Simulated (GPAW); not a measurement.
# Calculated records

## STM contrast on Nb2N(OH)2 MXene monolayer

The cell holds 7 atoms: 2 H, 2 O, 2 Nb and 1 N. Its edges and angles: a = 3.209 Å, b = 3.209 Å, c = 24.708 Å, α = 90.0°, β = 90.0°, γ = 120.0°. Vacuum lies along c.

```xyz
7
Lattice="3.2094 0.0000 0.0000 -1.6047 2.7794 0.0000 0.0000 0.0000 24.7084" Properties=species:S:1:pos:R:3
H     0.0000    1.8530    9.0000
O     0.0000    1.8530    9.9802
Nb    1.6047    0.9265   11.3021
N     0.0000    0.0000   12.3542
Nb    0.0000    1.8530   13.4063
O     1.6047    0.9265   14.7282
H     1.6047    0.9265   15.7084
```

```
method                              : GPAW, PAW setups; slab in vacuum (and 1 further level or step)
program                             : GPAW 26.7.0
settings of one run                 : mode pw, cutoff 500 eV, PBE, k mesh (12, 12), fermi-dirac smearing, smearing width 0.05 eV, nbands 160, dipole on, probe 6.8 Å, height 3 Å, vac 9 Å, STM (-2, -1, 1.5) V
cost                                : 3 runs, 25 min in all on 1 thread of Intel Xeon Platinum 8488C (Sapphire Rapids), shared host (the runs of this entry)
notes                               : The cell holds an odd number of electrons, so without spin polarisation it must come out metallic and without a moment, whatever its true state. The layer’s cell and atoms come from the relaxation; spin-orbit coupling and temperature are left out.
work function, upper and lower face : 2.539 and 2.550 eV
dipole along the normal             : 5.4e-4 e Å
corrugation at -2 V                 : 0.0418 Å
corrugation at -1 V                 : 0.0417 Å
corrugation at 1.5 V                : 0.0524 Å
```

The corrugation at constant current is largest at 1.5 V, where the tip height varies by 0.052 Å over the cell. Negative sample bias images filled states, positive bias empty ones. The images are of Tersoff-Hamann type: an s-wave tip, no tip-sample forces, heights closer than in a microscope.

[Logs are printed without paths, hosts, clocks, repeated set-up lines and the standing remarks that a program may print on its own settings, such as how far it seeks lower states.]

[Hosts, paths, dates, database ids (printed as entryN), source tags and the programs' standing remarks are cut or masked in the printed files.]
